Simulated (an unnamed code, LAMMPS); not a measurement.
# Glassy 80GeO2-20K2O (mol %) (105 atoms): cheaper and dearer calculations compared, part 2 of 3

One fixed geometry of glassy 80GeO2-20K2O (mol %) (105 atoms) is solved on a ladder of settings. A setting counts as converged where the r.m.s. difference of forces stays under 1 % of the r.m.s. force.

unnamed code; Kohn-Sham DFT, PBE, PAW (set soft_2), plane waves.

The cell: 28 Ge, 14 K and 63 O. The quench rate of 10 K/ps is orders of magnitude faster than experiment. The starting topology of bonds comes from the classical model. Sampling is at Γ alone, for a cell whose shortest periodic width is 12 Å.

So far. Step 4 (Functional LDA): Forces differ from the reference by 210 meV/Å r.m.s., 17 % of their size; the pressure by -6.7 GPa and the gap by -0.095 eV.

## 5. Cutoff 200 eV

A lower cutoff means fewer plane waves; the question is what that does to the forces. It goes from 420 to 200 eV.

This step: Kohn-Sham DFT, PBE, PAW (set soft_2), plane waves (unnamed code).

The input, input.yaml:

```yaml
crystal:
  lattice:
    - [12.14146, 0.0, 0.0]
    - [0.0, 12.14146, 0.0]
    - [0.0, 0.0, 12.14146]
  atoms:
    [... the 105 atom lines of step 3 ...]
kpoints:
  mp_grid: { grid: [1, 1, 1] }
hamiltonian:
  xc: pbe
scf:
  occupations: { method: fixed }
output:
  forces: true
  stress: true
  populations: true
  dos:
    method: { smearing: { sigma: 0.15 } }
    de: 0.1
    projected: { site_lists: { Ge: [Ge], K: [K], O: [O] } }
  eigenvalues: true
basis:
  ecutwfc: "200 eV"
```

Command:

```bash
$ dft run input.yaml --threads 4 --pin off --max-ram 8192MiB --backend cpu --events-out ev --progress --plain --runs-dir out
```

Numbers of over 12 decimals in the logs are rounded to 6 here.

What it wrote:

```text
Warning: basis.ecutwfc = 200 eV is below the records' recommended 420 eV, and the density's cutoff is lower with it unless basis.ecutrho_ratio is high enough to keep the records' density cutoff: compare with a run at a higher cutoff
[...]
Crystal: 105 atoms, lattice volume = 1789.834 Å³
Basis set: ecut = 200 eV, 11513 PW (Γ), exchange–correlation on 120×120×120 points (8 copies of the dense FFT grid, shifted against one another)
Bands: 553, of which v1, the nominal top of the filled ones, is band 448 counted from 1 (447 counted from 0)
Symmetry: 1 space group operations
[...]
k-points: 1
[...]
SCF iter   1: F=—  HF=-176947.704179 eV  |F-HF|=—  |Δ(HF+E_count)|=         —  Δρ=1.20e-1  dr2=1.07e2  ethr=1.77e-3  ⟨swp⟩=5.0  Hψ=1970  notcnv=0  defer=103
[...]
SCF iter  12: F=-176864.624396 eV  HF=-176864.624396 eV  |F-HF|=1.83e-9  |Δ(HF+E_count)|=   1.08e-7  Δρ=9.41e-7  dr2=1.37e-8  ethr=1.12e-11  ⟨swp⟩=3.0  Hψ=1258  notcnv=0
SCF 1 converged in 12 iterations: F = -176864.624396 eV  dr2 = 1.37e-8
[...]
SCF converged after 12 iterations
Free energy (F): -176864.624396 eV
[...]
Internal energy: -176864.624396 eV  (E = F + TS)
E sigma→0 (E₀):  -176864.624396 eV
Fermi energy:    4.354205 eV
[...]
--- Forces (eV/Å), atoms counted from 1 ---
  atom   1  Ge    -1.60429364    -2.11725961    -0.75412932
  atom   2  Ge     0.32096891     0.16783220    -0.75181697
  atom   3  Ge    -0.13811176     1.66777004    -0.05237077
  atom   4  Ge    -1.14139702     0.21295398    -2.87582852
  atom   5  Ge     0.08068556    -2.12693544     0.23671874
  atom   6  Ge     0.27928125    -0.36365270     1.32431310
  atom   7  Ge    -0.80712009    -0.21407216    -0.37054246
  atom   8  Ge    -0.89581529    -0.04404098    -0.20911207
  atom   9  Ge     0.69382069     0.12374252    -0.44920688
  atom  10  Ge    -1.57828751     2.09702896     1.44667982
  atom  11  Ge    -0.23403114     0.74239198     0.34848781
  atom  12  Ge     1.07831685     0.80808401     0.25372334
  atom  13  Ge     0.80689765     0.83950147    -0.80793697
  atom  14  Ge     0.64052706     0.98861702     1.27307457
[...]
atom 104  O      0.78209477    -0.51004808    -0.42948479
  atom 105  O      0.42745746     2.05102292    -1.83970759
  max |Σ_I F_I| component: 7.51e-4 eV/Å
--- Stress (GPa, compression-positive) ---
        6.169586      -0.787318      -0.658894
       -0.787318       6.764747      -0.297562
       -0.658894      -0.297562       4.011082
  P = ⅓ Tr σ = 5.6485 GPa (56.485 kbar)
--- Band table (eV) ---
[...]
--- Löwdin populations: 105 sites ---
  site symbol       q [e]
     0     Ge     12.2889
     1     Ge     12.3088
     2     Ge     12.3766
[...]
104      O      6.8601
  spilling = 0.005476 (of n_electrons = 896.000000)
```

Wall time 86 s (4 threads of Arm Neoverse N1, shared host); peak memory 1.2 GiB.

The program notes that the cutoff lies under the one recommended for these potentials.

Forces differ from the reference by 308 meV/Å r.m.s., 24 % of their size, far over a tolerance of 1 %; the energy by +6405 meV/atom, the pressure by +0.11 GPa and the gap by -0.50 eV. The setting is coarser than the default on purpose.

## 6. Dispersion D3(BJ)

Semilocal functionals miss long-range dispersion, so a term for it is added. Such a term doesn't depend on the density, so the levels stay.

This step: Kohn-Sham DFT, PBE+D3(BJ), PAW (set soft_2), plane waves (unnamed code).

input.yaml, the sections that differ from step 5:

```yaml
hamiltonian:
  xc: pbe
  dispersion: d3bj
output:
  forces: true
  stress: true
  populations: true
  dos:
    method: { smearing: { sigma: 0.08 } }
    de: 0.1
    projected: { site_lists: { Ge: [Ge], K: [K], O: [O] } }
  eigenvalues: true
# crystal, kpoints, scf: as in step 5
# basis: removed
```

What it wrote:

```text
[...]
Crystal: 105 atoms, lattice volume = 1789.834 Å³
Basis set: ecut = 420 eV, 35033 PW (Γ), exchange–correlation on 180×180×180 points (8 copies of the dense FFT grid, shifted against one another)
Bands: 553, of which v1, the nominal top of the filled ones, is band 448 counted from 1 (447 counted from 0)
Symmetry: 1 space group operations
[...]
k-points: 1
[...]
SCF iter   1: F=—  HF=-177551.742068 eV  |F-HF|=—  |Δ(HF+E_count)|=         —  Δρ=2.83e-3  dr2=2.32e-1  ethr=1.77e-3  ⟨swp⟩=5.0  Hψ=1987  notcnv=0  defer=102
[...]
SCF iter   9: F=—  HF=-177551.704675 eV  |F-HF|=—  |Δ(HF+E_count)|=   4.33e-7  Δρ=3.07e-6  dr2=1.62e-7  ethr=1.10e-10  ⟨swp⟩=2.0  Hψ=891  notcnv=0  defer=96
SCF iter  10: F=-177551.704675 eV  HF=-177551.704675 eV  |F-HF|=1.58e-8  |Δ(HF+E_count)|=   9.07e-8  Δρ=1.28e-6  dr2=3.03e-8  ethr=1.12e-11  ⟨swp⟩=16.0  Hψ=3379  notcnv=0
SCF 1 converged in 10 iterations: F = -177551.704675 eV  dr2 = 3.03e-8
[...]
SCF converged after 10 iterations
Free energy (F): -177551.704675 eV
[...]
Internal energy: -177551.704675 eV  (E = F + TS)
E sigma→0 (E₀):  -177551.704675 eV
Fermi energy:    4.339900 eV
[...]
Σ components = -177551.704675   (vs F -177551.704675, Δ=0.00e0)
--- Forces (eV/Å), atoms counted from 1 ---
  atom   1  Ge    -2.47279957    -2.48970047    -0.73990486
  atom   2  Ge     0.27701110    -0.21940013    -0.34270660
  atom   3  Ge     0.35354513     1.84717208     0.55994922
  atom   4  Ge    -1.45591150     0.22335965    -3.75604786
[...]
atom 105  O     -0.04169600     3.40298372    -2.96656189
  max |Σ_I F_I| component: 2.34e-5 eV/Å
--- Stress (GPa, compression-positive) ---
        4.511596      -0.646074      -0.996895
       -0.646074       5.706634      -0.119359
       -0.996895      -0.119359       2.328737
  P = ⅓ Tr σ = 4.1823 GPa (41.823 kbar)
--- Band table (eV) ---
[...]
--- Löwdin populations: 105 sites ---
  site symbol       q [e]
     0     Ge     12.3511
     1     Ge     12.3752
     2     Ge     12.4301
[...]
104      O      6.8301
  spilling = 0.005336 (of n_electrons = 896.000000)
```

It took 2.3 min on 4 threads; peak memory 2.8 GiB; 5.7 min of CPU time.

Forces differ from the reference by 8.0 meV/Å r.m.s., 0.63 % of their size; the pressure by -1.4 GPa.

## 7. Functional r2SCAN (500 eV)

The meta-GGA r2SCAN uses the kinetic energy density as well as the density and its gradient. Besides, the cutoff goes from 420 to 500 eV.

This step: Kohn-Sham DFT, r2SCAN, PAW (set soft_2), plane waves (unnamed code).

input.yaml, as its differences from that of step 6:

```diff
@@ -10,4 +10,3 @@
 hamiltonian:
-  xc: pbe
-  dispersion: d3bj
+  xc: r2scan
 scf:
@@ -19,3 +18,3 @@
   dos:
-    method: { smearing: { sigma: 0.08 } }
+    method: { smearing: { sigma: 0.1 } }
     de: 0.1
```

What it wrote:

```text
[...]
Crystal: 105 atoms, lattice volume = 1789.834 Å³
Basis set: ecut = 500 eV, 45553 PW (Γ), exchange–correlation on 360×360×360 points (64 copies of the dense FFT grid, shifted against one another)
Bands: 553, of which v1, the nominal top of the filled ones, is band 448 counted from 1 (447 counted from 0)
Symmetry: 1 space group operations
[...]
k-points: 1
[...]
SCF iter   1: F=—  HF=-177906.406528 eV  |F-HF|=—  |Δ(HF+E_count)|=         —  Δρ=8.65e-3  dr2=1.11e0  dr2_τ=5.21e0  ethr=1.77e-3  ⟨swp⟩=5.0  Hψ=1847  notcnv=0  defer=102
[...]
SCF iter   9: F=—  HF=-177907.780216 eV  |F-HF|=—  |Δ(HF+E_count)|=   1.76e-6  Δρ=4.98e-6  dr2=4.10e-7  dr2_τ=4.92e-8  ethr=1.72e-10  ⟨swp⟩=2.0  Hψ=862  notcnv=0  defer=96
SCF iter  10: F=-177907.780216 eV  HF=-177907.780216 eV  |F-HF|=7.64e-8  |Δ(HF+E_count)|=   2.35e-7  Δρ=1.25e-6  dr2=3.80e-8  dr2_τ=2.95e-9  ethr=1.12e-11  ⟨swp⟩=14.0  Hψ=3464  notcnv=0
SCF 1 converged in 10 iterations: F = -177907.780216 eV  dr2 = 3.80e-8
[...]
SCF converged after 10 iterations
Free energy (F): -177907.780216 eV
[...]
Internal energy: -177907.780216 eV  (E = F + TS)
E sigma→0 (E₀):  -177907.780216 eV
Fermi energy:    3.988951 eV
[...]
Σ components = -177907.780216   (vs F -177907.780216, Δ=0.00e0)
--- Forces (eV/Å), atoms counted from 1 ---
  atom   1  Ge    -2.30376940    -2.51206184    -0.70258868
  atom   2  Ge     0.28592857    -0.13866477    -0.48556759
  atom   3  Ge     0.29677542     1.93465377     0.36601150
  atom   4  Ge    -1.57333158     0.32874643    -3.72851465
[...]
atom 105  O     -0.15070490     3.19943337    -2.77351161
  max |Σ_I F_I| component: 1.30e-4 eV/Å
--- Stress (GPa, compression-positive) ---
        1.439431      -0.756084      -0.998631
       -0.756084       2.552841       0.010761
       -0.998624       0.010762      -1.051118
  P = ⅓ Tr σ = 0.9804 GPa (9.804 kbar)
--- Band table (eV) ---
[...]
--- Löwdin populations: 105 sites ---
  site symbol       q [e]
     0     Ge     12.2775
     1     Ge     12.3040
     2     Ge     12.3575
[...]
104      O      6.8673
  spilling = 0.005410 (of n_electrons = 896.000000)
```

Wall time 3.4 min (4 threads); peak memory 5.2 GiB; 12 min of CPU time.

Forces differ from the reference by 172 meV/Å r.m.s., 14 % of their size; the pressure by -4.6 GPa and the gap by +0.51 eV.

## 8. All settings compared

Each row is set against the plane-wave reference (Kohn-Sham DFT, PBE, PAW (set soft_2), plane waves; r.m.s. force component 1.26 eV/Å). Energies are set beside the reference only for runs with its functional, potentials and electron count. The program adds a Pulay correction for the finite basis to its stress, so pressure follows the cutoff otherwise than in a code without one. Times are for 4 threads of Arm Neoverse N1, shared host. The reference's time includes grids, which some other runs skip.

```
                       run  Δ force, r.m.s. (meV/Å)  share of r.m.s. force (%)  Δ energy (meV/atom)  Δ pressure (GPa)  Δ gap (eV)  cycles     time  host memory (GiB)
                 reference                        -                          -                    -                 -           -      10  2.7 min                2.8
            functional LDA                      210                       16.7                    -             -6.73     -0.0947      11  2.7 min                2.6
             cutoff 200 eV                      308                       24.5                 6405             0.109      -0.497      12     86 s                1.2
         dispersion D3(BJ)                     7.98                      0.635                    -             -1.36           0      10  2.3 min                2.8
functional r2SCAN (500 eV)                      172                       13.7                    -             -4.56       0.512      10  3.4 min                5.2
```

## 9. What the reference run shows

With the settings judged, the reference run is read for its physics.

Length of the force by element:

```
element  coordination  atoms  mean length of the force (eV/Å)  spread  least  most
     Ge           all     28                             2.29    1.10  0.495  4.81
      K           all     14                            0.661   0.297  0.286  1.27
      O           all     63                             1.99   0.972  0.387  4.51
```

Löwdin charges by element (they lack the spilled electrons, 0.046 e an atom on average):

```
element  coordination  atoms  mean charge (e)  spread   least    most
     Ge           all     28             1.58  0.0417    1.50    1.65
      K           all     14            0.868  0.0106   0.850   0.888
      O           all     63           -0.817  0.0662  -0.987  -0.749
```

Density of states as counts of states in windows of 1 eV (from the Fermi level), total and the larger projections:

```
from (eV)  to (eV)  total   O p  Ge p  Ge s   O s   K p
      -18      -17   32.5   0.3   5.1   0.8  24.8   0.1
      -17      -16   19.7   0.2   2.6   0.4  15.4   0.2
      -16      -15    5.4   0.1   0.7   0.2   4.1   0.2
      -15      -14    6.4   0.0   0.0   0.0   0.1   6.2
      -14      -13   37.2   0.2   0.1   0.0   0.2  36.7
      -13      -12   28.8   0.2   0.1   0.0   0.2  28.3
      -12      -11   14.5   1.9   0.2   1.0   0.2  11.2
      -11      -10    9.6   5.4   0.4   2.9   0.6   0.1
      -10       -9   11.1   6.5   0.8   2.9   0.8   0.0
       -9       -8   14.2   8.7   1.5   2.8   1.0   0.0
       -8       -7   16.6  11.1   2.6   1.9   0.8   0.0
       -7       -6   25.6  18.7   5.7   0.5   0.3   0.0
       -6       -5   22.7  17.0   4.7   0.3   0.4   0.0
       -5       -4   37.3  30.6   3.7   0.5   1.7   0.1
       -4       -3   62.5  54.7   3.9   0.6   1.9   0.1
       -3       -2   80.4  75.3   2.2   0.3   0.9   0.1
       -2       -1   57.6  54.7   1.1   0.1   0.4   0.1
       -1        0   36.1  34.5   0.7   0.1   0.2   0.1
        0        1    1.6   1.2   0.0   0.1   0.1   0.0
        1        2    1.7   0.2   0.1   0.6   0.4   0.0
        2        3    7.5   1.5   1.0   2.6   1.2   0.0
        3        4   15.4   2.7   2.0   4.6   2.1   0.0
        4        5   21.1   3.0   3.5   4.4   2.1   0.0
```

With fixed occupations the program's Fermi level is the highest filled level; weight inside the gap is the broadening of levels at its edges.

Between -26 and -18 eV lie 342 more states.

The levels nearest the highest filled one (over half full), pooled over k-points and spins:

```
level less the highest filled one (eV)  occupation
                                -0.388           2
                                -0.345           2
                                -0.335           2
                                -0.196           2
                                -0.102           2
                                     0           2
                                  1.12           0
                                  2.30           0
                                  2.51           0
                                  2.65           0
                                  2.97           0
                                  3.14           0
```

Valence density in the ab plane at fractional z = 0.036, with atoms of Ge and K and O within 0.2 Å of it. It is the smooth field of the valence electrons, not physical close to the nuclei.

Ten steps, logarithmic in the rise over the least value, from '0' (0 e/Å³) to '9' (27 e/Å³), each cell a mean:
```
3466520000000000124431000000013686
2356420000000000146652000000012575
1122100011100000135542000000123332
0000000122100000011210000000245531
0000000011100000000000000001245421
0000000000000000000000012212343210
0000000000000000000000134434896210
0000000000000000000001234434796210
0000000000000000000122222211222110
0122111111211000001246531100000000
1344322224553100001135521110000000
1345432235663100000111234421000000
0122211123442110000000135531000000
0000000001111122100000123321000000
0000000000001345310000001111111000
0000000000002467520000000001343200
0000000000001355420000000012566410
0000000000000122100000000002465310
0000123310000011110000000001222100
0001255541000123421000000000011000
0001356542000146652000000000011100
0000134421000135542100000000133320
0011111100000012221100000000134421
2234310000000000111110000000123333
```
Columns run along a (12.1 Å), rows up along b (12.1 Å). Atoms in or near the plane, at fractional coordinates: Ge at (0.85, 0.71), K at (0.19, 0.15), O at (0.56, 0.92), O at (0.47, 0.12), O at (0.31, 0.52), O at (0.09, 0.96), O at (0.44, 0.34), O at (0.87, 0.29).

[end of part 2 of 3]

[Logs are printed without paths, hosts, clocks, repeated set-up lines and the standing remarks that a program may print on its own settings, such as how far it seeks lower states.]

[Hosts, paths, dates, database ids (printed as entryN), source tags and the programs' standing remarks are cut or masked in the printed files.]
